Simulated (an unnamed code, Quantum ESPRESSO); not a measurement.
# 1T-BiTeBr, 1 layer: the energy at a withheld member of a series

**Set-up.** Quantum ESPRESSO 7.5, PBE, GBRV ultrasoft. Cell and atoms are first relaxed; each strained cell is then held and the atoms relax in it. A periodic run with 15 Å of vacuum in the starting cell and a dipole correction gives the vacuum levels, and bands follow along a path. The series steps biaxial strain. Energies count from the lowest.

```tsv
biaxial strain	energy (eV)
-4 %	0.0623
-3 %	0.0344
-2 %	0.0150
-1 %	0.0037
0 %	0.0000
1 %	0.0036
2 %	0.0140
3 %	0.0309
```

One more run was made and is withheld. What is the energy at 4 %?

**Fit.** The rows at 2 % and 3 % give a slope of (0.0309 − (0.0140))/(3 − (2)) = 0.0169, so a straight line gives 0.0478 eV. A parabola through these and the row at 1 % gives 0.0543 eV.

**Check.** 0.0539 eV. The line misses by −0.0061 and the parabola by +0.0004 eV. The parabola does better.

**Limits.** Semilocal gaps are too small; the 1×1 cell can't ripple over many cells under compression as a free sheet would. No spin-orbit coupling.

Wall times in the study that this comes from, which may hold more runs than are used here (PBE, BiTeBr, 3 atoms), all on 4 MPI ranks of Arm Neoverse V1, shared host:

| program | run | k-mesh | cutoff | runs | wall time |
| --- | --- | --- | --- | --- | --- |
| Quantum ESPRESSO's pw.x | relaxation of atoms | 12×12×1 | 50 Ry | 9 | 43 s to 4.7 min each |
| Quantum ESPRESSO's pw.x | SCF | 12×12×1 | 40 Ry | 9 | 59 to 90 s each |
| Quantum ESPRESSO's pp.x | post-processing | – | – | 9 | 1.2 to 1.3 s each |
| Quantum ESPRESSO's pw.x | bands at fixed density | – | 40 Ry | 9 | 21 to 29 s each |

Each time is that of one step. Some steps read the files of earlier runs, which need not all be listed here.

[Logs are printed without paths, hosts, clocks, repeated set-up lines and the standing remarks that a program may print on its own settings, such as how far it seeks lower states.]
